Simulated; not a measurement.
# Collinear magnetic orders of 1 ML Cr on Ru(0001), hcp site, 2 substrate layers

Wanted: the moments of 1 ML Cr on Ru(0001), hcp site, 2 substrate layers and the energy of each order that was tried.

Main program and level: unnamed code; PBE; plane-wave spin-polarised DFT, collinear, PAW, self-consistent single point; PAW set soft_1.

## Step 1: Set-up

The cell holds 3 atoms: 2 Ru and 1 Cr. Its edges and angles: a = 2.706 Å, b = 2.706 Å, c = 18.260 Å, α = 90.0°, β = 90.0°, γ = 120.0°. pseudomorphic film on the measured substrate lattice, hard-sphere layer spacings, unrelaxed, 14 A of vacuum. Vacuum lies along c.

## Step 2: Run 1 (ferro +)

The density is converged from the given moments; the state reached depends on that start.

All moments start parallel, the simplest order.

Input file input.yaml:

```yaml
crystal:
  lattice:
    - [2.7058, 0.0, 0.0]
    - [-1.3529, 2.343292, 0.0]
    - [0.0, 0.0, 18.260316]
  atoms:
    - { symbol: Ru, position: [0.0, 0.0, 0.383345] }
    - { symbol: Ru, position: [0.666667, 0.333333, 0.500591] }
    - { symbol: Cr, position: [0.0, 0.0, 0.616655], spin: 2.5 }
magnetization:
  spin_polarized: true
kpoints:
  mp_grid: { grid: [14, 14, 1] }
hamiltonian:
  xc: pbe
  pseudopotentials: { kind: paw, paw: { folder: soft_1 } }
scf:
  occupations: { method: fermi_dirac, width: 0.1 }
  lower_state_search: "off"
checkpoint:
  write: ground.run
  compress: false
  write_wavefunctions: false
  write_every: 100000
```

Command:

```bash
$ dft run input.yaml --threads 4 --pin off --max-ram 8192MiB --backend cpu --events-out ev --progress --plain --runs-dir out
```

Numbers of over 12 decimals in the logs are rounded to 6 here.

The program printed:

```text
Warning: the atoms were moved onto the symmetric positions of the space group found under crystal.symmetry.tolerance 1.0e-5 (fractional; no operation is sought that the atoms, as they stand in a round, miss by more than twice it, and no atom is moved by as much as it), and the run uses the moved positions. Before a round's move an operation carried an atom to 1.80e-6 Å from where it should land, the largest such dist [...]
Engine: dft, aarch64-unknown-linux-gnu
Pseudopotentials: kind: paw
Pseudopotential: Ru, paw, valence charge 16, recommended cutoff 420 eV (normal), soft_1/Ru.paw
Pseudopotential: Cr, paw, valence charge 14, recommended cutoff 420 eV (normal), soft_1/Cr.paw
Functional definition: PBE
  parameter kappa = 0.804
  parameter beta = 0.066725
  exchange = pbe_x(kappa = kappa, mu = beta*pi^2/3)
  correlation = pbe_c(beta = beta)
Crystal: 3 atoms, lattice volume = 115.779 Å³
Basis set: ecut = 420 eV, 2287 PW (Γ)
Bands: 30, of which v1, the nominal top of the filled ones, is band 23 counted from 1 (22 counted from 0)
Symmetry: 6 space group operations
Space group: P3m1 (ITA 156), of the structure as read, at distance tolerance 4.9e-5 Å
Magnetic group: BNS 156.49 (UNI 1279), of the structure as read, at distance tolerance 4.9e-5 Å
k-points: 24 of 196 (time reversal used)
Non-local potential: Ru, projectors of the file, l = 0: 3, l = 1: 2, l = 2: 2, l = 3: 1
Non-local potential: Cr, projectors of the file, l = 0: 3, l = 1: 2, l = 2: 3, l = 3: 1
PAW form: soft (Blöchl's): semilocal exchange-correlation on the pseudo side does not see the compensation charge
PAW one-centre angular grid: Ru, 590 points (default); XC on 64 Gauss nodes
PAW one-centre angular grid: Cr, 590 points (default); XC on 64 Gauss nodes
Initial density: superposition of atomic densities (neutral atoms: chi_scale 0, normalization atom)
Starting moments: Σ|m| = 2.5 μB on 1 of 3 sites
Initial wavefunctions: pseudopotential atomic-orbital guess
Functional: x = pbe(κ = 0.804, μ = 0.219515), c = pbe(β = 0.066725)
SCF iter   1: F=—  HF=-15135.566675 eV  |F-HF|=—  |Δ(HF+E_count)|=         —  Δρ=9.43e-2 (↑9.43e-2 ↓2.91e-2)  dr2=3.81e1  dr2_m=1.64e0  M=1.660 μB ∫|m|=1.878 μB  β_m=0.30  ethr=3.10e-3  ⟨swp⟩=7.5  Hψ=6645  notcnv=0
preconditioner: auto → LDOS  [metal: Δε(μ)=0.001 eV  Ē_g=5.271 eV  σ=0.100 eV  W_gap=0.00  n_scr=12 (ndim 8)  ℏωp=16.2 eV  f_vac=0.558  D(μ)=3.59/eV (n_scr^D=12)]
spin=Collinear: LDOS preconditioning applied to the charge; magnetization (m = ρ↑ − ρ↓) channel mixes plain (no charge-response kernel on spin).
SCF iter   2: F=—  HF=-15132.977355 eV  |F-HF|=—  |Δ(HF+E_count)|=    2.59e0  Δρ=3.92e-2 (↑3.92e-2 ↓1.65e-2)  dr2=7.77e0  dr2_m=3.54e-1  M=1.843 μB ∫|m|=2.152 μB  β_m=0.30  ethr=3.10e-3  ⟨swp⟩=2.8  Hψ=3372  notcnv=0
SCF iter   3: F=—  HF=-15132.541602 eV  |F-HF|=—  |Δ(HF+E_count)|=   4.36e-1  Δρ=1.49e-2 (↑8.15e-3 ↓1.49e-2)  dr2=4.64e-1  dr2_m=6.50e-2  M=1.901 μB ∫|m|=2.304 μB  β_m=0.30  ethr=3.10e-3  ⟨swp⟩=2.8  Hψ=2826  notcnv=0
SCF iter   4: F=—  HF=-15132.575484 eV  |F-HF|=—  |Δ(HF+E_count)|=   3.39e-2  Δρ=1.22e-2 (↑1.22e-2 ↓7.90e-3)  dr2=2.11e-1  dr2_m=7.95e-2  M=1.817 μB ∫|m|=2.231 μB  β_m=0.30  ethr=1.01e-3  ⟨swp⟩=2.8  Hψ=2269  notcnv=0
SCF iter   5: F=—  HF=-15132.587846 eV  |F-HF|=—  |Δ(HF+E_count)|=   1.24e-2  Δρ=6.94e-3 (↑6.94e-3 ↓6.37e-3)  dr2=1.96e-2  dr2_m=4.41e-2  M=1.780 μB ∫|m|=2.228 μB  β_m=0.30  ethr=4.60e-4  ⟨swp⟩=2.1  Hψ=1901  notcnv=0
SCF iter   6: F=—  HF=-15132.599708 eV  |F-HF|=—  |Δ(HF+E_count)|=   1.19e-2  Δρ=5.94e-3 (↑3.69e-3 ↓5.94e-3)  dr2=4.20e-2  dr2_m=2.28e-2  M=1.767 μB ∫|m|=2.241 μB  β_m=0.30  ethr=4.25e-5  ⟨swp⟩=2.4  Hψ=2254  notcnv=0
SCF iter   7: F=—  HF=-15132.604643 eV  |F-HF|=—  |Δ(HF+E_count)|=   4.94e-3  Δρ=4.44e-3 (↑3.55e-3 ↓4.44e-3)  dr2=7.80e-3  dr2_m=1.66e-2  M=1.741 μB ∫|m|=2.231 μB  β_m=0.30  ethr=4.25e-5  ⟨swp⟩=1.0  Hψ=1440  notcnv=0
SCF iter   8: F=—  HF=-15132.607799 eV  |F-HF|=—  |Δ(HF+E_count)|=   3.16e-3  Δρ=3.44e-3 (↑3.44e-3 ↓3.32e-3)  dr2=3.27e-4  dr2_m=1.21e-2  M=1.720 μB ∫|m|=2.223 μB  β_m=0.30  ethr=1.70e-5  ⟨swp⟩=1.4  Hψ=1500  notcnv=0
Mixer restart at iter 8: flushing history
spin-set hold released at iteration 8 (site moments contracting): the magnetisation degrees of freedom join the quasi-Newton model from the next iteration; the mixer history was flushed
SCF iter   9: F=—  HF=-15132.609765 eV  |F-HF|=—  |Δ(HF+E_count)|=   1.97e-3  Δρ=2.95e-3 (↑2.95e-3 ↓2.89e-3)  dr2=2.62e-4  dr2_m=9.02e-3  M=1.701 μB ∫|m|=2.215 μB  β_m=0.40  ethr=7.10e-7  ⟨swp⟩=2.3  Hψ=2564  notcnv=0
[...]
SCF iter  36: F=—  HF=-15132.635822 eV  |F-HF|=—  |Δ(HF+E_count)|=   1.97e-6  Δρ=2.88e-5 (↑2.09e-5 ↓2.88e-5)  dr2=1.88e-5  dr2_m=2.47e-7  M=0.001 μB ∫|m|=0.002 μB  β_m=0.77  ethr=1.88e-8  ⟨swp⟩=3.4  Hψ=3162  notcnv=0
SCF iter  37: F=—  HF=-15132.635822 eV  |F-HF|=—  |Δ(HF+E_count)|=   2.61e-7  Δρ=1.18e-5 (↑8.21e-6 ↓1.18e-5)  dr2=2.62e-6  dr2_m=4.10e-8  M=0.001 μB ∫|m|=0.002 μB  β_m=0.88  ethr=1.88e-8  ⟨swp⟩=1.3  Hψ=1458  notcnv=0
SCF iter  38: F=—  HF=-15132.635822 eV  |F-HF|=—  |Δ(HF+E_count)|=   3.88e-9  Δρ=3.70e-6 (↑3.46e-6 ↓3.70e-6)  dr2=1.36e-7  dr2_m=6.35e-9  M=-0.000 μB ∫|m|=0.000 μB  β_m=0.86  ethr=5.69e-9  ⟨swp⟩=1.8  Hψ=1615  notcnv=0
iter 39 did not close the SCF: its close was put off for a magnetic moment that had not settled (scf_convergence_deferred on its scf_iter line)
SCF iter  39: F=-15132.635822 eV  HF=-15132.635822 eV  |F-HF|=1.50e-8  |Δ(HF+E_count)|=   1.06e-8  Δρ=1.72e-6 (↑1.72e-6 ↓1.19e-6)  dr2=1.82e-8  dr2_m=1.11e-9  M=0.000 μB ∫|m|=0.000 μB  β_m=0.78  ethr=2.17e-10  ⟨swp⟩=2.7  Hψ=2934  notcnv=0
iter 40 did not close the SCF: its close was put off for a magnetic moment that had not settled (scf_convergence_deferred on its scf_iter line)
SCF iter  40: F=-15132.635822 eV  HF=-15132.635822 eV  |F-HF|=2.98e-9  |Δ(HF+E_count)|=   1.57e-9  Δρ=8.30e-7 (↑8.30e-7 ↓8.25e-7)  dr2=3.63e-9  dr2_m=3.22e-10  M=0.000 μB ∫|m|=0.000 μB  β_m=0.70  ethr=3.96e-11  ⟨swp⟩=1.0  Hψ=4437  notcnv=0
iter 41 did not close the SCF: its close was put off for a magnetic moment that had not settled (scf_convergence_deferred on its scf_iter line)
SCF iter  41: F=-15132.635822 eV  HF=-15132.635822 eV  |F-HF|=2.82e-10  |Δ(HF+E_count)|=  1.82e-11  Δρ=3.76e-7 (↑3.44e-7 ↓3.76e-7)  dr2=3.95e-10  dr2_m=5.80e-11  M=0.000 μB ∫|m|=0.000 μB  β_m=0.67  ethr=7.88e-12  ⟨swp⟩=1.0  Hψ=4552  notcnv=0
SCF iter  42: F=-15132.635822 eV  HF=-15132.635822 eV  |F-HF|=1.09e-11  |Δ(HF+E_count)|=  4.77e-10  Δρ=1.58e-7 (↑1.27e-7 ↓1.58e-7)  dr2=4.90e-11  dr2_m=1.67e-11  M=-0.000 μB ∫|m|=0.000 μB  ethr=1.00e-12  ⟨swp⟩=1.0  Hψ=4579  notcnv=0
WARN: the starting moments were not kept: the SCF closed with an absolute magnetisation of 9.8e-6 μB, where they sum to 2.5 μB in size (1 site). That is at most 0.1 of that sum. Measured as dr2_m measures the in/out step, that magnetisation stands 3.5e-11 eV from none, at or under the dr2_threshold of 1.0e-7 eV: it is no larger than a step whose dr2_m would equal this threshold. The system may hold no moment; this SC [...]
SCF 1 converged in 42 iterations: F = -15132.635822 eV  dr2 = 4.90e-11
  greatest PAW one-centre occupation: 1.000 electrons in one spin orbital (limit 2), on the Cr atom at site 2 (counted from 0), in its partial waves of l = 0
SCF converged after 42 iterations
Magnetization: -0.0000 μB (23.0000 up, 23.0000 down)
Absolute magnetization: 0.0000 μB (∫|ρ↑−ρ↓|, with the PAW one-centre terms)
Spin contamination: 0.0000 ħ² per cell (⟨S²⟩ above its minimum at these occupations)
Per-site moments (μB) at R_I (Å): [(1.3653718586247252e-6, 1.093251), (3.0386650711647954e-7, 1.086071), (-5.1865353681686e-6, 1.086071)]
Free energy (F): -15132.635822 eV
Harris-Foulkes:  -15132.635822 eV  (|F-HF|=1.09e-11)
Internal energy: -15132.471556 eV  (E = F + TS)
E sigma→0 (E₀):  -15132.553689 eV
Entropy (-TS):   -0.164266 eV (-54.755 meV/atom)
Fermi energy:    4.222172 eV
--- Per-component energies (eV) ---
  E_band       = -1062.543510
  E_kinetic    = 1214.824940
  E_local      = -44658.392141  (includes V_loc(G=0)·N_el)
  E_nonlocal   = 871.049086
  E_hartree    = 21462.438487
  E_xc         = -451.166809
  E_vxc        = -570.988707  (∫ρ·V_xc dr)
  E_paw        = -8222.796738  (= ΣΔE_a)
  E_vpaw       = -843.916416  (= ΣTr[D̂ρ^β])
  E_aug_tail   = 0.002144  (compensation charges beyond the density's cutoff)
  E_ewald      = 14651.569474
  E_smearing   = -0.164266  (= −TS)
  E_closure    = 0.000000  (closes the sum)
  Σ components = -15132.635822   (vs F -15132.635822, Δ=0.00e0)
```

Wall time 13 s (4 threads of Arm Neoverse V2, shared host); peak memory 0.42 GiB; 48 s of CPU time.

The column dr2 measures how far the density is from self-consistency, as an energy; F and HF (Harris–Foulkes) agree once it is small.

The site moment vanishes on all atoms.

The run ends non-magnetic by the rule used here (no moment over 0.15 μB; the largest is 0.000).

## Step 3: Order 2, typed as antiferro q=(0,1/2,0) +−

Wavevectors q are in fractions of the reciprocal vectors of the first cell as typed.

Opposed moments come next; the k mesh has the same density, so that energies compare.

The cell is doubled to 6 atoms to hold this order.

input.yaml, the sections that differ from step 2:

```yaml
crystal:
  lattice:
    - [2.7058, 0.0, 0.0]
    - [-2.7058, 4.686584, 0.0]
    - [0.0, 0.0, 18.260316]
  atoms:
    - { symbol: Ru, position: [0.0, 0.0, 0.383345] }
    - { symbol: Ru, position: [0.0, 0.5, 0.383345] }
    - { symbol: Ru, position: [0.666667, 0.1666665, 0.500591] }
    - { symbol: Ru, position: [0.666667, 0.6666665, 0.500591] }
    - { symbol: Cr, position: [0.0, 0.0, 0.616655], spin: 2.5 }
    - { symbol: Cr, position: [0.0, 0.5, 0.616655], spin: -2.5 }
kpoints:
  mp_grid: { grid: [14, 7, 1] }
# magnetization, hamiltonian, scf, checkpoint: as in step 2
```

The program printed:

```text
[...]
Crystal: 6 atoms, lattice volume = 231.558 Å³
Basis set: ecut = 420 eV, 4531 PW (Γ)
Bands: 59, of which v1, the nominal top of the filled ones, is band 46 counted from 1 (45 counted from 0)
Symmetry: 2 space group operations
[...]
k-points: 32 of 98 (time reversal used)
[...]
Starting moments: Σ|m| = 5 μB on 2 of 6 sites
Starting magnetic order: antiferromagnet; a translation exchanges its spin sublattices: spin-degenerate at every k-point
[...]
SCF iter   1: F=—  HF=-30271.120591 eV  |F-HF|=—  |Δ(HF+E_count)|=         —  Δρ=6.52e-2 (↑6.52e-2 ↓6.52e-2)  dr2=6.18e1  dr2_m=2.72e0  M=0.000 μB ∫|m|=3.566 μB  β_m=0.30  ethr=3.10e-3  ⟨swp⟩=8.1  Hψ=8208  notcnv=0
[...]
SCF iter  17: F=-30265.602925 eV  HF=-30265.602925 eV  |F-HF|=3.39e-8  |Δ(HF+E_count)|=   1.00e-6  Δρ=2.47e-6 (↑2.46e-6 ↓2.47e-6)  dr2=4.52e-8  dr2_m=5.94e-9  M=0.000 μB ∫|m|=5.934 μB  ethr=1.09e-10  ⟨swp⟩=3.0  Hψ=4085  notcnv=0
SCF 1 converged in 17 iterations: F = -30265.602925 eV  dr2 = 4.52e-8
[...]
SCF converged after 17 iterations
Magnetization: 0.0000 μB (46.0000 up, 46.0000 down)
Absolute magnetization: 5.9590 μB (∫|ρ↑−ρ↓|, with the PAW one-centre terms)
[...]
Per-site moments (μB) at R_I (Å): [(0.016178, 1.093251), (-0.016178, 1.093251), (-0.044720, 1.086071), (0.044720, 1.086071), (2.504836, 1.086071), (-2.504836, 1.086071)]
Free energy (F): -30265.602925 eV
[...]
Internal energy: -30265.290608 eV  (E = F + TS)
E sigma→0 (E₀):  -30265.446767 eV
Entropy (-TS):   -0.312317 eV (-52.053 meV/atom)
Fermi energy:    4.320602 eV
[...]
```

Run time: 11 s. Hardware: 4 threads; peak memory 0.87 GiB; 43 s of CPU time.

Site moment by atom:

```tsv
atom	site moment (μB)
Ru1	0.02
Ru2	-0.02
Ru3	-0.04
Ru4	0.04
Cr5	2.50
Cr6	-2.50
```

The run ends antiferromagnetic, with moments up to 2.50 μB, 55.2 meV an atom below the first run in free energy.

## Step 4: Energies of the orders

Lowest of the starts tried; no proof of the ground state; «order kept» is no where a typed moment turned over or fell under 0.15 μB. Ranking, by row:

```tsv
typed order	final state	order kept	energy over the lowest (meV an atom)	energy (meV a magnetic atom)	largest moment (μB)	net moment (μB a cell)	atoms
antiferro q=(0,1/2,0) +-	antiferromagnetic	yes	0	0	2.505	0	6
ferro +	non-magnetic	no	55.21	165.6	0	0	3
```

## Step 5: What came out

```
lowest state found                : antiferromagnetic (typed antiferro q=(0,1/2,0) +−)
largest site moment in that state : 2.50 μB
net moment a cell in that state   : 0 μB
next state                        : non-magnetic, 166 meV a magnetic atom higher
```

**Reading.** Of the runs that finished, the antiferromagnetic state from the start «antiferro q=(0,1/2,0) +−» lies lowest, with moments up to 2.50 μB, 166 meV a magnetic atom below the next, a non-magnetic state. That difference is the free energy gained by forming the moments at this smearing; at zero width it is larger. 1 of 2 starts lost or turned typed moments, so their energies belong to the state reached, not the one typed. A coupling run on the lowest state with moments reads a negative rotation (-86 meV a cell at q = (0.35, -0.50, 0.00) of its cell, a point of a coarse mesh), so another order, collinear or not, may lie lower; for orders in the ranking the self-consistent energies outweigh this reading.

**Limits.** Only free energies at a smearing of 0.1 eV are compared; with states at the Fermi level the differences shift at zero width. Only 2 distinct collinear end states were compared; further patterns, canted and longer-period orders are not in the ranking. The program's own search for lower states was off in the run that this rests on.

[Logs and program files are shortened in this print: banners, set-up blocks, solver, clock and traceback lines can be left out without a mark of their own.]

[Logs are printed without paths, hosts, clocks, repeated set-up lines and the standing remarks that a program may print on its own settings, such as how far it seeks lower states.]

[Hosts, paths, dates, database ids (printed as entryN), source tags and the programs' standing remarks are cut or masked in the printed files.]

[Where a cell is said to come from a database of computed structures, the database is the Materials Project.]
